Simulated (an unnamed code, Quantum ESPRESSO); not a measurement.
# Be(0001), 4 layers against a metal electrode, part 5 of 6

How does the Fermi level of Be(0001), 4 layers move as charge is added against a counter-electrode?

Quantum ESPRESSO 7.5; plane-wave DFT, PBEsol, GBRV ultrasoft pseudopotentials; geometry by the unnamed code with PAW datasets.

So far. Step 11 (SCF with pw.x: constant Fermi level -3.0 eV): Gauss's law asks for a slope of 180.95 q/A = -0.688 eV/Å in the gap; the run gives -0.687.

### 12. Ground state: between two electrodes with a field of -0.004 Ry/bohr

bc2 puts electrodes at both ends of the cell; esm_efield times the cell length sets the bias between them, and the slab stays neutral.

bc2.in

```
&control
  prefix = 'bc2'
  outdir = './out'
  pseudo_dir = './pseudo'
  calculation = 'scf'
  tprnfor = .true.
/
&system
  ibrav = 0
  nat = 4
  ntyp = 1
  ecutwfc = 40
  ecutrho = 200
  occupations = 'smearing'
  smearing = 'mv'
  degauss = 0.02
  assume_isolated = 'esm'
  esm_bc = 'bc2'
  esm_efield = -0.004
/
&electrons
  conv_thr = 1e-07
  mixing_beta = 0.4
  electron_maxstep = 120
  mixing_mode = 'local-TF'
/
ATOMIC_SPECIES
  Be  9.0122  be_pbesol_v1.4.uspp.F.UPF
CELL_PARAMETERS angstrom
  2.29000000001942 0.00000000000000 0.00000000000000
  1.14500000000971 1.98319817468318 0.00000000000000
  0.00000000000000 0.00000000000000 20.38264500000000
ATOMIC_POSITIONS crystal
  Be  0.666666666667 0.666666666667 -0.132869387953
  Be  0.000000000000 0.000000000000 -0.044842784953
  Be  0.666666666667 0.666666666667 0.043146635239
  Be  -0.000000000000 0.000000000000 0.132869387953
K_POINTS automatic
  12 12 1 0 0 0
```

Command:

```
$ OMP_NUM_THREADS=1 mpirun -n 2 pw.x -nk 2 -in bc2.in > bc2.out
```

Output:

```text
[banner, memory and clock lines left out]
Program PWSCF v.7.5 starts
[citation notice left out]

[...]
Message from routine setup:
[...]
bravais-lattice index     =            0
     lattice parameter (alat)  =       4.3275  a.u.
     unit-cell volume          =     624.6816 (a.u.)^3
     number of atoms/cell      =            4
     number of atomic types    =            1
     number of electrons       =        16.00
     number of Kohn-Sham states=           12
     kinetic-energy cutoff     =      40.0000  Ry
     charge density cutoff     =     200.0000  Ry
     scf convergence threshold =      1.0E-07
     mixing beta               =       0.4000
     number of iterations used =            8  local-TF  mixing
     Exchange-correlation= SLA  PW   PSX  PSC
                           (   1   4  10   8   0   0   0)

     Effective Screening Medium Method
     Boundary Conditions: Metal-Slab-Metal
     total charge in unit cell        =   0.0000
     field strength                   =  -0.0040 Ry/a.u.
     grid points for fit at edges     =        4

[...]
PseudoPot. # 1 for Be read from file:
     ./pseudo/be_pbesol_v1.4.uspp.F.UPF
     Pseudo is Ultrasoft, Zval =  4.0
     Generated by new atomic code, or converted to UPF format
     Using radial grid of  769 points,  6 beta functions with:
                l(1) =   0
                l(2) =   0
                l(3) =   0
                l(4) =   1
                l(5) =   1
                l(6) =   2
     Q(r) pseudized with 10 coefficients,  rinner =    1.000   1.000   1.000
                                                       1.000   1.000

     atomic species   valence    mass     pseudopotential
     Be                4.00     9.01220     Be( 1.00)

      6 Sym. Ops. (no inversion) found

[...]
number of k points=    19  Marzari-Vanderbilt smearing, width (Ry)=  0.0200
[...]
Dense  grid:    29861 G-vectors     FFT dimensions: (  20,  20, 180)

     Smooth grid:    21257 G-vectors     FFT dimensions: (  18,  18, 160)

     Initial potential from superposition of free atoms

     starting charge      15.9994, renormalised to      16.0000

     negative rho (up, down):  4.398E-05 0.000E+00
     Starting wfcs are   20 randomized atomic wfcs

     Self-consistent Calculation

     iteration #  1     ecut=    40.00 Ry     beta= 0.40
     Davidson diagonalization with overlap
     ethr =  1.00E-02,  avg # of iterations =  4.5

     negative rho (up, down):  5.440E-07 0.000E+00

     total energy              =    -112.26936304 Ry
     estimated scf accuracy    <       0.28754992 Ry

     iteration #  2     ecut=    40.00 Ry     beta= 0.40
[...]
negative rho (up, down):  4.779E-08 0.000E+00

[...]
total energy              =    -112.28161790 Ry
     estimated scf accuracy    <       0.17957503 Ry

     iteration #  3     ecut=    40.00 Ry     beta= 0.40
[...]
total energy              =    -112.29347158 Ry
     estimated scf accuracy    <       0.02299585 Ry

     iteration #  4     ecut=    40.00 Ry     beta= 0.40
[...]
c_bands:  1 eigenvalues not converged
     c_bands:  1 eigenvalues not converged
     c_bands:  1 eigenvalues not converged
[...]
total energy              =    -112.31471707 Ry
     estimated scf accuracy    <       0.01583894 Ry

     iteration #  5     ecut=    40.00 Ry     beta= 0.40
[...]
total energy              =    -112.31475653 Ry
     estimated scf accuracy    <       0.01263566 Ry

     iteration #  6     ecut=    40.00 Ry     beta= 0.40
[...]
total energy              =    -112.31443856 Ry
     estimated scf accuracy    <       0.00824643 Ry

[...]
iteration # 14     ecut=    40.00 Ry     beta= 0.40
[...]
c_bands:  1 eigenvalues not converged
     c_bands:  1 eigenvalues not converged
[...]
negative rho (up, down):  1.628E-04 0.000E+00

[...]
total energy              =    -112.31068388 Ry
     estimated scf accuracy    <       0.00000115 Ry

     iteration # 15     ecut=    40.00 Ry     beta= 0.40
[...]
negative rho (up, down):  9.878E-05 0.000E+00

[...]
total energy              =    -112.31069296 Ry
     estimated scf accuracy    <       0.00000044 Ry

     iteration # 16     ecut=    40.00 Ry     beta= 0.40
[...]
negative rho (up, down):  6.800E-05 0.000E+00

[...]
total energy              =    -112.31070574 Ry
     estimated scf accuracy    <       0.00000017 Ry

     iteration # 17     ecut=    40.00 Ry     beta= 0.40
[...]
c_bands:  1 eigenvalues not converged
     c_bands:  1 eigenvalues not converged
[...]
negative rho (up, down):  4.194E-05 0.000E+00

[...]
End of self-consistent calculation

          k = 0.0000 0.0000 0.0000 (  2735 PWs)   bands (ev):

  -104.8660-104.8274-104.7770-104.7341 -16.4006 -14.9884 -12.8601  -9.5564
    -8.4395  -2.7308  -1.8231  -0.7728

          k = 0.0000 0.0962 0.0000 (  2733 PWs)   bands (ev):

  -104.8651-104.8266-104.7761-104.7334 -16.2037 -14.7891 -12.6552  -9.3536
    -8.1915  -2.5697  -1.5732  -0.5309

[...]
the Fermi energy is    -6.4538 ev

!    total energy              =    -112.31071302 Ry
     estimated scf accuracy    <       0.00000008 Ry
     smearing contrib. (-TS)   =      -0.00082140 Ry
     internal energy E=F+TS    =    -112.30989162 Ry

     The total energy is F=E-TS. E is the sum of the following terms:
     one-electron contribution =   -2995.36496302 Ry
     hartree contribution      =    1476.64241947 Ry
     xc contribution           =     -19.66313966 Ry
     ewald contribution        =    1426.07579159 Ry

     convergence has been achieved in  17 iterations

     Forces acting on atoms (cartesian axes, Ry/au):

     atom    1 type  1   force =    -0.00000000   -0.00000000   -0.00361852
     atom    2 type  1   force =     0.00000000    0.00000000    0.00388537
     atom    3 type  1   force =     0.00000000    0.00000000   -0.00065827
     atom    4 type  1   force =    -0.00000000   -0.00000000   -0.00041540

     Total force =     0.005366     Total SCF correction =     0.000579
     SCF correction compared to forces is large: reduce conv_thr to get better values

[...]
```

This step gave:

- Fermi energy: -6.454 eV
- slope of the potential below: 0.1739 eV/Å
- vacuum line at the lower end of the cell, over the Fermi level: 4.358 eV
- slope of the potential above: 0.1741 eV/Å
- vacuum line at the upper end of the cell, over the Fermi level: 6.454 eV

Electrostatic potential energy of an electron; zero at the Fermi level. Potential energy, planar mean against z:

z (Å), potential energy, planar mean (eV) and a bar from the least value:
```
    -10.0       4.39 ##########################
     -9.5       4.48 ##########################
     -9.0       4.57 ##########################
     -8.5       4.65 ##########################
     -8.0       4.74 ##########################
     -7.5       4.83 ###########################
     -7.0       4.91 ###########################
     -6.5       5.00 ###########################
     -6.0       5.08 ###########################
     -5.5       5.15 ###########################
     -5.0       5.15 ###########################
     -4.5       4.93 ###########################
     -4.0       3.90 #########################
     -3.5       0.38 #################
     -3.0      -6.88 ##
     -2.5      -7.44 #
     -2.0      -1.87 #############
     -1.5      -3.42 #########
     -1.0      -7.81 
     -0.5      -5.96 ####
      0.0      -1.16 ##############
      0.5      -6.39 ###
      1.0      -7.82 
      1.5      -2.88 ##########
      2.0      -1.77 #############
      2.5      -7.45 #
      3.0      -6.89 ##
      3.5       0.39 #################
      4.0       3.96 #########################
      4.5       5.09 ###########################
      5.0       5.46 ############################
      5.5       5.61 ############################
      6.0       5.72 #############################
      6.5       5.81 #############################
      7.0       5.90 #############################
      7.5       5.99 #############################
      8.0       6.07 #############################
      8.5       6.16 #############################
      9.0       6.25 ##############################
      9.5       6.33 ##############################
     10.0       6.42 ##############################
```

The set field of -0.103 V/Å over 20.4 Å is a bias of 2.10 V; the two ends of the cell differ by 2.10 eV. The slope in the vacuum is 0.174 eV/Å in size, more than the set field, because the slab carries little of the drop.

### 13. SCF with pw.x, with smearing = mp, degauss = 0.01, mixing_mode = plain and mixing_beta = 0.7 and more

A sensitivity test on the input.

q3.w0.in

```
&control
  prefix = 'q3.w0'
  outdir = './out'
  pseudo_dir = './pseudo'
  calculation = 'scf'
  tprnfor = .true.
/
&system
  ibrav = 0
  nat = 4
  ntyp = 1
  ecutwfc = 40
  ecutrho = 200
  occupations = 'smearing'
  smearing = 'mp'
  degauss = 0.01
  assume_isolated = 'esm'
  esm_bc = 'bc3'
  tot_charge = 0.0068
/
&electrons
  conv_thr = 1e-08
  mixing_beta = 0.7
  electron_maxstep = 80
  mixing_mode = 'plain'
/
ATOMIC_SPECIES
  Be  9.0122  be_pbesol_v1.4.uspp.F.UPF
CELL_PARAMETERS angstrom
  2.29000000001942 0.00000000000000 0.00000000000000
  1.14500000000971 1.98319817468318 0.00000000000000
  0.00000000000000 0.00000000000000 20.38264500000000
ATOMIC_POSITIONS crystal
  Be  0.666666666667 0.666666666667 -0.010216022798
  Be  0.000000000000 0.000000000000 0.077810580202
  Be  0.666666666667 0.666666666667 0.165800000394
  Be  -0.000000000000 0.000000000000 0.255522753107
K_POINTS automatic
  12 12 1 0 0 0
```

Command:

```
$ OMP_NUM_THREADS=1 mpirun -n 2 pw.x -nk 2 -in q3.w0.in > q3.w0.out
```

Output:

```text
[banner, memory and clock lines left out]
Program PWSCF v.7.5 starts
[citation notice left out]

[...]
Message from routine setup:
[...]
bravais-lattice index     =            0
     lattice parameter (alat)  =       4.3275  a.u.
     unit-cell volume          =     624.6816 (a.u.)^3
     number of atoms/cell      =            4
     number of atomic types    =            1
     number of electrons       =        15.99
     number of Kohn-Sham states=           12
     kinetic-energy cutoff     =      40.0000  Ry
     charge density cutoff     =     200.0000  Ry
     scf convergence threshold =      1.0E-08
     mixing beta               =       0.7000
     number of iterations used =            8  plain     mixing
     Exchange-correlation= SLA  PW   PSX  PSC
                           (   1   4  10   8   0   0   0)

     Effective Screening Medium Method
     Boundary Conditions: Vacuum-Slab-Metal
     total charge in unit cell        =   0.0068
     grid points for fit at edges     =        4

[...]
PseudoPot. # 1 for Be read from file:
     ./pseudo/be_pbesol_v1.4.uspp.F.UPF
     Pseudo is Ultrasoft, Zval =  4.0
     Generated by new atomic code, or converted to UPF format
     Using radial grid of  769 points,  6 beta functions with:
                l(1) =   0
                l(2) =   0
                l(3) =   0
                l(4) =   1
                l(5) =   1
                l(6) =   2
     Q(r) pseudized with 10 coefficients,  rinner =    1.000   1.000   1.000
                                                       1.000   1.000

     atomic species   valence    mass     pseudopotential
     Be                4.00     9.01220     Be( 1.00)

      6 Sym. Ops. (no inversion) found

[...]
number of k points=    19  Methfessel-Paxton smearing, width (Ry)=  0.0100
[...]
Dense  grid:    29861 G-vectors     FFT dimensions: (  20,  20, 180)

     Smooth grid:    21257 G-vectors     FFT dimensions: (  18,  18, 160)

     Initial potential from superposition of free atoms

     starting charge      15.9994, renormalised to      15.9932

     negative rho (up, down):  4.398E-05 0.000E+00
     Starting wfcs are   20 randomized atomic wfcs

     Self-consistent Calculation

     iteration #  1     ecut=    40.00 Ry     beta= 0.70
     Davidson diagonalization with overlap
     ethr =  1.00E-02,  avg # of iterations =  4.5

     total energy              =    -111.97010919 Ry
     estimated scf accuracy    <       0.33889911 Ry

     iteration #  2     ecut=    40.00 Ry     beta= 0.70
[...]
c_bands:  1 eigenvalues not converged
     c_bands:  3 eigenvalues not converged
     c_bands:  4 eigenvalues not converged
     c_bands:  2 eigenvalues not converged
     c_bands:  2 eigenvalues not converged
     c_bands:  3 eigenvalues not converged
     c_bands:  3 eigenvalues not converged
[...]
negative rho (up, down):  2.046E-07 0.000E+00

[...]
total energy              =    -108.23975139 Ry
     estimated scf accuracy    <      56.25801230 Ry

     iteration #  3     ecut=    40.00 Ry     beta= 0.70
[...]
c_bands:  3 eigenvalues not converged
     c_bands:  2 eigenvalues not converged
     c_bands:  2 eigenvalues not converged
     c_bands:  3 eigenvalues not converged
     c_bands:  5 eigenvalues not converged
     c_bands:  2 eigenvalues not converged
     c_bands:  3 eigenvalues not converged
     c_bands:  1 eigenvalues not converged
[...]
total energy              =    -111.31642153 Ry
     estimated scf accuracy    <      19.19548755 Ry

     iteration #  4     ecut=    40.00 Ry     beta= 0.70
[...]
total energy              =    -112.30395777 Ry
     estimated scf accuracy    <       0.05043525 Ry

     iteration #  5     ecut=    40.00 Ry     beta= 0.70
[...]
c_bands:  1 eigenvalues not converged
     c_bands:  1 eigenvalues not converged
     c_bands:  1 eigenvalues not converged
[...]
total energy              =    -112.31047520 Ry
     estimated scf accuracy    <       0.04945403 Ry

     iteration #  6     ecut=    40.00 Ry     beta= 0.70
[...]
total energy              =    -112.30994248 Ry
     estimated scf accuracy    <       0.00893418 Ry

[...]
iteration # 19     ecut=    40.00 Ry     beta= 0.70
[...]
c_bands:  1 eigenvalues not converged
[...]
negative rho (up, down):  4.332E-05 0.000E+00

[...]
total energy              =    -112.30763096 Ry
     estimated scf accuracy    <       0.00000197 Ry

     iteration # 20     ecut=    40.00 Ry     beta= 0.70
[...]
negative rho (up, down):  4.345E-05 0.000E+00

[...]
total energy              =    -112.30763280 Ry
     estimated scf accuracy    <       0.00000011 Ry

     iteration # 21     ecut=    40.00 Ry     beta= 0.70
[...]
c_bands:  1 eigenvalues not converged
[...]
negative rho (up, down):  4.329E-05 0.000E+00

[...]
total energy              =    -112.30763279 Ry
     estimated scf accuracy    <       0.00000003 Ry

     iteration # 22     ecut=    40.00 Ry     beta= 0.70
[...]
negative rho (up, down):  4.324E-05 0.000E+00

[...]
End of self-consistent calculation

          k = 0.0000 0.0000 0.0000 (  2735 PWs)   bands (ev):

  -104.7583-104.7134-104.6644-104.6183 -16.2844 -14.8729 -12.7431  -9.4351
    -8.3144  -2.5380  -1.4294  -0.4233

          k = 0.0000 0.0962 0.0000 (  2733 PWs)   bands (ev):

  -104.7574-104.7125-104.6635-104.6175 -16.0875 -14.6735 -12.5382  -9.2325
    -8.0665  -2.3838  -1.1792  -0.1564

[...]
the Fermi energy is    -6.3840 ev

!    total energy              =    -112.30763268 Ry
     estimated scf accuracy    <          4.6E-09 Ry
     smearing contrib. (-TS)   =      -0.00007685 Ry
     internal energy E=F+TS    =    -112.30755583 Ry

     The total energy is F=E-TS. E is the sum of the following terms:
     one-electron contribution =   -4945.45370090 Ry
     hartree contribution      =    2451.75771153 Ry
     xc contribution           =     -19.66025447 Ry
     ewald contribution        =    2401.04868802 Ry

     convergence has been achieved in  22 iterations

     Forces acting on atoms (cartesian axes, Ry/au):

     atom    1 type  1   force =     0.00000000    0.00000000   -0.00271754
     atom    2 type  1   force =     0.00000000    0.00000000    0.00404329
     atom    3 type  1   force =     0.00000000    0.00000000   -0.00048052
     atom    4 type  1   force =     0.00000000    0.00000000   -0.00078401

     Total force =     0.004958     Total SCF correction =     0.000219

[...]
```

Beside the run it was changed from:

```tsv
quantity	this run	unchanged run	difference
vacuum line at the upper end of the cell, over the Fermi level (eV)	6.384	6.359	0.025
vacuum line at the lower end of the cell, over the Fermi level (eV)	5.440	5.409	0.031
SCF iterations	22	32
```

This run starts from superposed atoms, the unchanged one from a saved density, so their iteration counts don't compare.

Levels move by up to 31 meV, a modest change.

[end of part 5 of 6]

[Logs are printed without paths, hosts, clocks, repeated set-up lines and the standing remarks that a program may print on its own settings, such as how far it seeks lower states.]

[Hosts, paths, dates, database ids (printed as entryN), source tags and the programs' standing remarks are cut or masked in the printed files.]

[Maps of the electrostatic potential energy from the unnamed code leave out the sawtooth potential of an applied field or a dipole correction, so their vacuum need not be flat; planar profiles and work functions include it.]
